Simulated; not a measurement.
# The perfect W wire along [111], 4 atoms a period, part 2 of 4

Wanted: the relaxed geometry and the bands of the W wire along [111], 4 atoms a period.

DFT PBE, plane waves, PAW; relaxation of a wire's period (the session's first sound run).

So far. Step 2 (The relaxed wire): The cell's length comes to 2.682 Å with spin left out.

## (3) The wire at its relaxed period

This step: DFT PBE, plane waves, PAW; channels and complex bands of a perfect wire.

At the relaxed period the Bloch states of the perfect wire are found at each energy: those that move forward count the open channels, and those that decay describe how a disturbance dies away inside the wire itself. An energy step of 0.035 eV is under the 0.039 eV that the program asks for its thermal average at 300 K.

Contents of input.yaml:

```yaml
crystal:
  lattice:
    - [9.042, 0.0, 0.0]
    - [0.0, 10.682, 0.0]
    - [0.0, 0.0, 2.6819976112]
  atoms:
    - { symbol: W, position: [0.365567378, 0.492103162, 0.040760245] }
    - { symbol: W, position: [0.484761165, 0.687830701, 0.333416624] }
    - { symbol: W, position: [0.515186689, 0.312210606, 0.333250043] }
    - { symbol: W, position: [0.634380476, 0.507938145, 0.625906421] }
kpoints:
  mp_grid: { grid: [1, 1, 30] }
  band_path: { path: ["Γ", Z], npoints: 50 }
scf:
  occupations: { method: fermi_dirac, width: 0.05 }
hamiltonian:
  xc: pbe
output:
  transmission:
    e_range: [-2, 2]
    de: 0.035
    kmesh: [1, 1]
    reduced_basis: true
    leads: [[0, 0]]
  dos: { e_range: [-5, 4] }
  write_potential: true
  write_density: true
  volumetric_format: npy
  elf: true
```

The run is started by

```bash
$ dft run input.yaml --threads 4 --pin off --max-ram 16384MiB --backend cpu --events-out ev --progress --plain --runs-dir out
```

Numbers of over 12 decimals in the logs are rounded to 6 here.

The log of the run:

```text
[...]
Crystal: 4 atoms, lattice volume = 259.045 Å³
Basis set: ecut = 420 eV, 5093 PW (Γ)
Bands: 34, of which v1, the nominal top of the filled ones, is band 28 counted from 1 (27 counted from 0)
Symmetry: 2 space group operations
[...]
k-points: 16 of 30
[...]
SCF iter   1: F=—  HF=-41529.352836 eV  |F-HF|=—  |Δ(HF+E_count)|=         —  Δρ=6.43e-3  dr2=1.10e-1  ethr=1.77e-3  ⟨swp⟩=7.6  Hψ=2504  notcnv=0
[...]
SCF iter   9: F=-41529.351103 eV  HF=-41529.351103 eV  |F-HF|=8.25e-9  |Δ(HF+E_count)|=   3.83e-8  Δρ=1.53e-6  dr2=1.64e-8  ethr=1.79e-10  ⟨swp⟩=5.1  Hψ=1463  notcnv=0
SCF 1 converged in 9 iterations: F = -41529.351103 eV  dr2 = 1.64e-8
[...]
NSCF: frozen V_eff on 51 k-points
transmission: 4 of 24 steps passed
transmission: 8 of 24 steps passed
[...]
transmission: 24 of 24 steps passed
WARN: The output density's exchange-correlation potential varies sharply where the density is thin. Do not read a vacuum level from v_tot or v_xc, or from such a field of the output density. On a cell that repeats whose density bears no net charge and no dipole along the vacuum's axis use v_es (v_loc + v_h of the components); under efield.dipole_correction with no amplitude use v_es + v_field, which holds any externa [...]
SCF converged after 9 iterations
Free energy (F): -41529.351103 eV
[...]
Internal energy: -41529.313181 eV  (E = F + TS)
E sigma→0 (E₀):  -41529.332142 eV
Entropy (-TS):   -0.037922 eV (-9.480 meV/atom)
Fermi energy:    2.420701 eV
[...]
--- Band table (eV; the first three rows and the last of 16) ---
  k-point 0: bands = [... 24 lower, 0.8787, 1.1908, 1.8919, 2.2434, 2.5983, 3.3295, 3.4576, 3.5451, ... 2 higher]
  k-point 1: bands = [... 24 lower, 0.8636, 1.2008, 1.8383, 2.2706, 2.5371, 3.3028, 3.4314, 3.5254, ... 2 higher]
  k-point 2: bands = [... 24 lower, 0.8829, 1.2244, 1.7096, 2.3261, 2.3733, 3.2170, 3.3674, 3.4569, ... 2 higher]
  k-point 15: bands = [... 24 lower, 2.0256, 2.1196, 2.2112, 3.4212, 3.4430, 3.8295, 4.1275, 4.8336, ... 2 higher]
--- Transmission ---
  basis      : 849 plane waves across, 4 finite elements along
  points     : 1, standing for a mesh of 1 x 1
  filling    : by the input's occupations and mesh, since the crystals that have channels conduct as metals do. If one of these is a semiconductor, that mesh has misplaced its level
  energies   : 115 from -2.000000 to 1.990000 eV about the Fermi level, 0.035000 eV apart; the leads are filled to 0.000000 eV, and channels, transmission and decay are at -0.005000 eV
  crystal 0  : W4, at the sites [0, 0], period 2.6820 Å: whole cells are its period
    offset         : up to 0.0000 Å between an atom of the period and one for which it stands
    filled         : 4.8 meV under the level at which it is neutral
    channels       : 5.000000e0 a spin
    conductance    : 3.9602e14 S/m² at 300 K; may be off by some 0.0 % by where its bands' edges are placed, 0.0 % from the distance to neutral
```

Run time: 94 s. Hardware: 4 threads of Intel Xeon Platinum 8559C (Emerald Rapids), shared host; peak memory 1.8 GiB.

In the SCF lines HF is the Harris–Foulkes energy and dr2 the Hartree energy of the density residual, in eV; the loop may stop once dr2 is under the threshold and the program's other checks hold. Hψ counts applications of the Hamiltonian.

Numbers from this step:

* channels at the energy nearest the Fermi level, one spin: 5
* conductance of the lead as this run defines it: 4.937 G₀
* band gap: 0 eV

The open channels of the lead, one spin by energy, zero at the Fermi level:

```tsv
energy (eV)	open channels of the lead, one spin
-2.00	2
-1.90	3
-1.79	3
-1.69	3
-1.58	4
-1.48	3
-1.37	3
-1.23	5
-1.12	4
-1.02	4
-0.92	6
-0.81	6
-0.70	6
-0.60	6
-0.49	5
-0.39	4
-0.28	3
-0.18	4
-0.07	5
-0.01	5
0.07	5
0.17	5
0.28	4
0.38	4
0.48	6
0.59	6
0.69	6
0.80	8
0.91	8
1.01	6
1.11	4
1.22	5
1.36	5
1.47	4
1.57	4
1.68	4
1.78	6
1.89	4
1.99	4
```

The slowest values at each energy, most degenerate partners merged, listed up to 1.5 1/Å. Im kz of the slowest decaying states against energy, zero at the Fermi level:

```tsv
energy (eV)	decay 1 (Å⁻¹)	decay 2 (Å⁻¹)	decay 3 (Å⁻¹)	decay 4 (Å⁻¹)
-2.0000	0.0912	0.165	0.212	0.248
-1.7550	0.140	0.158	0.219	0.222
-1.5100	0.112	0.130	0.167	0.187
-1.2650	0.0483	0.0526	0.0899	0.130
-0.9850	0.0102	0.0254	0.112	0.174
-0.7400	0.131	0.182	0.309	0.350
-0.4950	0.0579	0.158	0.187	0.222
-0.2500	0.0971	0.0983	0.154	0.273
-0.0050	0.126	0.201	0.204	0.230
0.2400	0.0654	0.0769	0.166	0.208
0.4850	0.137	0.163	0.217	0.318
0.7650	0.214	0.216	0.287	0.356
1.0100	0.0366	0.189	0.193	0.215
1.2550	0.154	0.172	0.217	0.220
1.5000	0.0795	0.178	0.220	0.262
1.7450	0.00942	0.177	0.214	0.263
```

The electronic bands at the labelled points (eV, zero at the Fermi level):

```tsv
point	band 25	band 26	band 27	band 28	band 29	band 30	band 31	band 32
Γ	-1.54	-1.23	-0.53	-0.18	0.18	0.91	1.04	1.12
halfway	-1.17	-1.02	-0.95	-0.62	-0.27	0.21	0.72	1.09
Z	-0.40	-0.30	-0.21	1.00	1.02	1.41	1.71	2.41
```

Electrostatic potential energy in the ca plane at fractional y = 0.492, with atoms of W within 0.2 Å of it. With pseudopotentials it is smooth inside the atoms' cores, unlike the true potential.

Ten even steps from '_' (-64 eV) to '@' (7 eV), each cell a mean:
```
@@@@@@@@@@@@@@@@@@@@@@@@@@@@
@@@@@@@@@@@@@@@@@@@@@@@@@@@@
@@@@@@@@@@@@@@@@@@@@@@@@@@@@
@@@@@@@@@@@@@@@@@@@@@@@@@@@@
@@@@@@@@@@@@@@@@@@@@@@@@@@@@
@@@@@@@@@@@@%%%%%%%%%%%%%%@@
%%@@@@@@%%##**++======++##%%
%%%%%%%%##++--..____..::==**
##%%%%%%**==..__________::++
%%%%%%%%##++--..______::==**
%%@@@@@@%%##**++======++##%%
%%%%@@@@@@%%%%%%%%%%%%%%%%%%
******##%%%%@@@@@@@@%%%%##**
....::--++##%%%%@@%%##++--::
______..--++##%%%%%%**--..__
______..--++##%%%%%%**--..__
::::::==++##%%@@@@%%##**==::
******##%%%%@@@@@@@@%%%%##**
%%%%%%@@@@@@@@@@@@@@@@@@@@%%
@@@@@@@@@@@@@@@@@@@@@@@@@@@@
@@@@@@@@@@@@@@@@@@@@@@@@@@@@
@@@@@@@@@@@@@@@@@@@@@@@@@@@@
@@@@@@@@@@@@@@@@@@@@@@@@@@@@
@@@@@@@@@@@@@@@@@@@@@@@@@@@@
```
Columns run along c (2.7 Å; values clipped at the 3rd and 97th percentile), rows up along a (9.0 Å). Atoms in or near the plane, at fractional coordinates: W at (0.04, 0.37), W at (0.63, 0.63).

ELF in the ca plane at fractional y = 0.492, with atoms of W within 0.2 Å of it. It is the smooth field of the valence electrons, not physical close to the nuclei.

Values, 24 rows by 14 columns, each cell a mean:
```
0.00 0.00 0.00 0.00 0.00 0.00 0.00 0.00 0.00 0.00 0.00 0.00 0.00 0.00
0.06 0.08 0.09 0.09 0.08 0.06 0.05 0.04 0.03 0.02 0.02 0.03 0.03 0.05
0.23 0.30 0.34 0.33 0.28 0.21 0.15 0.11 0.08 0.07 0.06 0.07 0.10 0.15
0.36 0.48 0.53 0.51 0.42 0.32 0.23 0.16 0.11 0.09 0.08 0.10 0.15 0.23
0.41 0.56 0.61 0.57 0.46 0.33 0.22 0.15 0.11 0.09 0.08 0.09 0.14 0.25
0.39 0.56 0.62 0.54 0.39 0.27 0.21 0.20 0.20 0.18 0.15 0.12 0.13 0.22
0.34 0.51 0.56 0.45 0.30 0.28 0.38 0.51 0.58 0.59 0.52 0.41 0.28 0.24
0.33 0.44 0.48 0.35 0.31 0.47 0.65 0.68 0.60 0.58 0.64 0.68 0.58 0.40
0.31 0.35 0.37 0.28 0.35 0.59 0.72 0.58 0.29 0.21 0.42 0.67 0.69 0.49
0.24 0.29 0.31 0.24 0.25 0.45 0.65 0.67 0.57 0.53 0.63 0.69 0.58 0.35
0.30 0.35 0.36 0.31 0.23 0.21 0.28 0.38 0.46 0.50 0.49 0.43 0.33 0.27
0.36 0.33 0.33 0.35 0.35 0.32 0.28 0.25 0.25 0.28 0.32 0.37 0.40 0.39
0.33 0.30 0.25 0.21 0.21 0.27 0.33 0.38 0.38 0.37 0.35 0.33 0.33 0.34
0.64 0.62 0.62 0.56 0.39 0.23 0.22 0.30 0.31 0.25 0.26 0.41 0.60 0.67
0.24 0.22 0.49 0.72 0.67 0.42 0.25 0.31 0.33 0.27 0.39 0.64 0.71 0.52
0.28 0.27 0.50 0.70 0.66 0.43 0.30 0.40 0.43 0.34 0.42 0.63 0.70 0.52
0.67 0.68 0.69 0.61 0.45 0.31 0.35 0.50 0.52 0.38 0.29 0.39 0.54 0.64
0.34 0.38 0.35 0.29 0.25 0.31 0.45 0.58 0.59 0.43 0.25 0.17 0.19 0.27
0.09 0.11 0.14 0.19 0.26 0.39 0.53 0.63 0.61 0.48 0.29 0.15 0.10 0.08
0.08 0.10 0.14 0.20 0.30 0.42 0.53 0.59 0.57 0.46 0.30 0.18 0.11 0.08
0.08 0.09 0.12 0.17 0.25 0.34 0.42 0.46 0.43 0.34 0.24 0.15 0.10 0.08
0.04 0.05 0.06 0.09 0.12 0.16 0.20 0.21 0.19 0.16 0.11 0.08 0.06 0.05
0.01 0.01 0.01 0.01 0.02 0.02 0.02 0.02 0.02 0.02 0.02 0.01 0.01 0.01
0.00 0.00 0.00 0.00 0.00 0.00 0.00 0.00 0.00 0.00 0.00 0.00 0.00 0.00
```
Columns run along c (2.7 Å), rows up along a (9.0 Å). Atoms in or near the plane, at fractional coordinates: W at (0.04, 0.37), W at (0.63, 0.63).

Valence density in the ca plane at fractional y = 0.492, with atoms of W within 0.2 Å of it. It is the smooth field of the valence electrons, not physical close to the nuclei.

Values in e/Å³, 24 rows by 14 columns, each cell a mean:
```
0.0 0.0 0.0 0.0 0.0 0.0 0.0 0.0 0.0 0.0 0.0 0.0 0.0 0.0
0.0 0.0 0.0 0.0 0.0 0.0 0.0 0.0 0.0 0.0 0.0 0.0 0.0 0.0
0.0 0.0 0.0 0.0 0.0 0.0 0.0 0.0 0.0 0.0 0.0 0.0 0.0 0.0
0.0 0.0 0.0 0.0 0.0 0.0 0.0 0.0 0.0 0.0 0.0 0.0 0.0 0.0
0.1 0.1 0.1 0.1 0.1 0.1 0.1 0.1 0.1 0.1 0.1 0.1 0.1 0.1
0.1 0.1 0.1 0.1 0.2 0.2 0.2 0.3 0.3 0.3 0.3 0.2 0.2 0.1
0.3 0.3 0.3 0.3 0.3 0.5 0.9 1.5 2.0 2.0 1.7 1.2 0.7 0.4
0.5 0.4 0.4 0.4 0.7 1.5 2.8 4.1 4.7 4.8 4.6 3.6 2.1 1.0
0.7 0.5 0.4 0.5 1.0 2.2 4.1 5.2 4.9 4.7 5.2 4.8 3.1 1.5
0.5 0.4 0.4 0.5 0.7 1.5 2.9 4.2 4.7 4.8 4.6 3.7 2.2 1.0
0.4 0.4 0.3 0.4 0.4 0.6 1.0 1.5 1.9 2.1 1.9 1.4 0.8 0.5
0.4 0.4 0.4 0.4 0.4 0.4 0.4 0.4 0.5 0.5 0.5 0.5 0.5 0.5
1.0 1.0 0.8 0.6 0.5 0.4 0.4 0.3 0.4 0.4 0.4 0.5 0.7 0.9
3.9 3.9 3.4 2.4 1.3 0.7 0.4 0.4 0.4 0.4 0.6 1.3 2.3 3.4
4.7 4.7 5.3 4.7 2.8 1.3 0.6 0.4 0.4 0.6 1.1 2.5 4.4 5.2
4.9 4.8 5.2 4.5 2.7 1.2 0.6 0.5 0.5 0.6 1.1 2.4 4.2 5.2
3.7 3.8 3.3 2.3 1.2 0.6 0.4 0.3 0.3 0.4 0.6 1.1 2.0 3.1
0.8 0.9 0.7 0.5 0.4 0.3 0.2 0.2 0.2 0.2 0.2 0.3 0.4 0.7
0.1 0.1 0.1 0.1 0.1 0.1 0.1 0.1 0.1 0.1 0.1 0.1 0.1 0.1
0.0 0.0 0.0 0.0 0.0 0.0 0.0 0.0 0.0 0.0 0.0 0.0 0.0 0.0
0.0 0.0 0.0 0.0 0.0 0.0 0.0 0.0 0.0 0.0 0.0 0.0 0.0 0.0
0.0 0.0 0.0 0.0 0.0 0.0 0.0 0.0 0.0 0.0 0.0 0.0 0.0 0.0
0.0 0.0 0.0 0.0 0.0 0.0 0.0 0.0 0.0 0.0 0.0 0.0 0.0 0.0
0.0 0.0 0.0 0.0 0.0 0.0 0.0 0.0 0.0 0.0 0.0 0.0 0.0 0.0
```
Columns run along c (2.7 Å), rows up along a (9.0 Å). Atoms in or near the plane, at fractional coordinates: W at (0.04, 0.37), W at (0.63, 0.63).

By hand: the program gives 3.9602 × 10^14 S/m² over the cell's cross-section of 96.59 Å² = 9.659 × 10^-19 m², so one cell conducts 3.825 × 10^-4 S. Divided by G0 = 2e²/h = 7.748 × 10^-5 S this is 4.94 G0, a resistance of 2.61 kΩ.

At the computed energy nearest the Fermi level there are 5 channels a spin, and the thermal average gives 4.94 G₀.

## (4) Levels at the same atoms, level LDA, cutoff 420 eV

This step: DFT LDA, plane waves, PAW; bands of a perfect wire at the PBE geometry.

The atoms stay at the PBE geometry and the functional changes. At fixed atoms LDA and the gradient-corrected functionals usually give like bands; this run checks that. Against the first PBE run of this kind, the mesh along the wire has 23 points against 30.

input.yaml, the sections that differ from step 3:

```yaml
kpoints:
  mp_grid: { grid: [1, 1, 23] }
  band_path: { path: ["Γ", Z], npoints: 50 }
hamiltonian:
  xc: lda
# crystal, scf: as in step 3
# output: removed
```

The log of the run:

```text
[...]
Crystal: 4 atoms, lattice volume = 259.045 Å³
Basis set: ecut = 420 eV, 5093 PW (Γ)
Bands: 34, of which v1, the nominal top of the filled ones, is band 28 counted from 1 (27 counted from 0)
Symmetry: 2 space group operations
[...]
k-points: 12 of 23
[...]
SCF iter   1: F=—  HF=-40508.349622 eV  |F-HF|=—  |Δ(HF+E_count)|=         —  Δρ=6.96e-3  dr2=1.10e-1  ethr=1.77e-3  ⟨swp⟩=7.8  Hψ=1931  notcnv=0
[...]
SCF iter   9: F=-40508.335698 eV  HF=-40508.335698 eV  |F-HF|=3.08e-9  |Δ(HF+E_count)|=   1.39e-8  Δρ=1.28e-6  dr2=1.13e-8  ethr=1.79e-10  ⟨swp⟩=5.4  Hψ=1178  notcnv=0
SCF 1 converged in 9 iterations: F = -40508.335698 eV  dr2 = 1.13e-8
[...]
SCF converged after 9 iterations
Free energy (F): -40508.335698 eV
[...]
Internal energy: -40508.295397 eV  (E = F + TS)
E sigma→0 (E₀):  -40508.315547 eV
Entropy (-TS):   -0.040302 eV (-10.075 meV/atom)
Fermi energy:    2.124521 eV
[...]
--- Band table (eV; the first three rows and the last of 12) ---
  k-point 0: bands = [... 24 lower, 0.5709, 0.8817, 1.5772, 1.9292, 2.3092, 3.0479, 3.1435, 3.2451, ... 2 higher]
  k-point 1: bands = [... 24 lower, 0.5444, 0.8986, 1.4888, 1.9733, 2.2027, 2.9971, 3.1027, 3.2163, ... 2 higher]
  k-point 2: bands = [... 24 lower, 0.6255, 0.9311, 1.2983, 1.9391, 2.0525, 2.8441, 3.0056, 3.0871, ... 2 higher]
  k-point 11: bands = [... 24 lower, 1.6769, 1.8257, 1.8792, 3.0890, 3.1249, 3.5053, 3.8350, 4.4718, ... 2 higher]
```

Elapsed: 3.1 s, on 4 threads; peak memory 0.62 GiB.

This step gave:

- energy at zero smearing: -40508.3155 eV

Electronic bands along the path, in eV, zero at the Fermi level:

```tsv
point	band 25	band 26	band 27	band 28	band 29	band 30	band 31	band 32
Γ	-1.55	-1.24	-0.55	-0.20	0.18	0.92	1.02	1.12
halfway	-1.18	-1.03	-0.97	-0.62	-0.28	0.18	0.69	1.05
Z	-0.41	-0.30	-0.24	0.99	1.01	1.39	1.69	2.35
```

Bands cross the Fermi level, as under PBE at the relaxed period.

## (5) Levels at the same atoms, level PBEsol, cutoff 420 eV

This step: DFT PBEsol, plane waves, PAW; bands of a perfect wire at the PBE geometry.

The atoms stay at the PBE geometry and the functional changes. At fixed atoms LDA and the gradient-corrected functionals usually give like bands; this run checks that. Against the first PBE run of this kind, the mesh along the wire has 23 points against 30.

input.yaml, as its differences from that of step 4:

```diff
@@ -16,2 +16,2 @@
 hamiltonian:
-  xc: lda
+  xc: pbesol
```

The log of the run:

```text
[...]
Crystal: 4 atoms, lattice volume = 259.045 Å³
Basis set: ecut = 420 eV, 5093 PW (Γ)
Bands: 34, of which v1, the nominal top of the filled ones, is band 28 counted from 1 (27 counted from 0)
Symmetry: 2 space group operations
[...]
k-points: 12 of 23
[...]
--- Band table (eV; the first three rows and the last of 12) ---
  k-point 0: bands = [... 24 lower, 0.7662, 1.0852, 1.7903, 2.1331, 2.4886, 3.2543, 3.3522, 3.4400, ... 2 higher]
  k-point 1: bands = [... 24 lower, 0.7405, 1.1014, 1.6996, 2.1792, 2.3853, 3.2029, 3.3114, 3.4062, ... 2 higher]
  k-point 2: bands = [... 24 lower, 0.8384, 1.1324, 1.5066, 2.1277, 2.2600, 3.0506, 3.2135, 3.2667, ... 2 higher]
  k-point 11: bands = [... 24 lower, 1.8701, 2.0168, 2.0872, 3.2901, 3.3200, 3.7048, 4.0394, 4.7145, ... 2 higher]
[key lines of the parts left out:]
SCF converged after 9 iterations
Free energy (F): -41015.432749 eV
Fermi energy:    2.320839 eV
```

It took 3 s on 4 threads; peak memory 0.61 GiB; 10 s of CPU time.

Electronic bands along the path, in eV, zero at the Fermi level:

```tsv
point	band 25	band 26	band 27	band 28	band 29	band 30	band 31	band 32
Γ	-1.55	-1.24	-0.53	-0.19	0.17	0.93	1.03	1.12
halfway	-1.18	-1.03	-0.97	-0.63	-0.28	0.19	0.71	1.08
Z	-0.41	-0.31	-0.23	0.99	1.01	1.40	1.70	2.40
```

Bands cross the Fermi level, as under PBE at the relaxed period.

## (6) Another level of theory, level r2SCAN, cutoff 500 eV

This step: DFT r2SCAN, plane waves, PAW; bands of a perfect wire at the PBE geometry.

The atoms stay at the PBE geometry and the functional changes. r2SCAN also reads the kinetic-energy density; it often gives larger moments and wider gaps than PBE, at a higher cost. Against the first PBE run of this kind, the cutoff is 500 eV against 420 and the mesh along the wire has 23 points against 30.

input.yaml, as its differences from that of step 5:

```diff
@@ -16,2 +16,2 @@
 hamiltonian:
-  xc: pbesol
+  xc: r2scan
```

The log of the run:

```text
[...]
Crystal: 4 atoms, lattice volume = 259.045 Å³
Basis set: ecut = 500 eV, 6555 PW (Γ), exchange–correlation on 288×320×80 points (64 copies of the dense FFT grid, shifted against one another)
Bands: 34, of which v1, the nominal top of the filled ones, is band 28 counted from 1 (27 counted from 0)
Symmetry: 2 space group operations
[...]
k-points: 12 of 23
[...]
--- Band table (eV; the first three rows and the last of 12) ---
  k-point 0: bands = [... 24 lower, 0.7693, 1.0616, 1.8797, 2.2463, 2.5288, 3.3139, 3.5189, 3.5712, ... 2 higher]
  k-point 1: bands = [... 24 lower, 0.7434, 1.0791, 1.7871, 2.2905, 2.4314, 3.2714, 3.4690, 3.5243, ... 2 higher]
  k-point 2: bands = [... 24 lower, 0.8353, 1.1124, 1.5817, 2.1794, 2.3703, 3.1402, 3.3384, 3.3806, ... 2 higher]
  k-point 11: bands = [... 24 lower, 1.9408, 2.0484, 2.1901, 3.4305, 3.4358, 3.8339, 4.2418, 5.0482, ... 2 higher]
[key lines of the parts left out:]
SCF converged after 9 iterations
Free energy (F): -41578.423752 eV
Fermi energy:    2.390471 eV
```

The job ended after 7.9 s (4 threads; peak memory 1.1 GiB).

Electronic bands along the path, in eV, zero at the Fermi level:

```tsv
point	band 25	band 26	band 27	band 28	band 29	band 30	band 31	band 32
Γ	-1.62	-1.33	-0.51	-0.14	0.14	0.92	1.13	1.18
halfway	-1.26	-1.09	-1.00	-0.73	-0.37	0.26	0.80	1.23
Z	-0.40	-0.35	-0.19	1.05	1.06	1.49	1.81	2.66
```

Bands cross the Fermi level, as under PBE at the relaxed period.

(Continued in part 3 of 4.)

[Logs are printed without paths, hosts, clocks, repeated set-up lines and the standing remarks that a program may print on its own settings, such as how far it seeks lower states.]

[Hosts, paths, dates, database ids (printed as entryN), source tags and the programs' standing remarks are cut or masked in the printed files.]
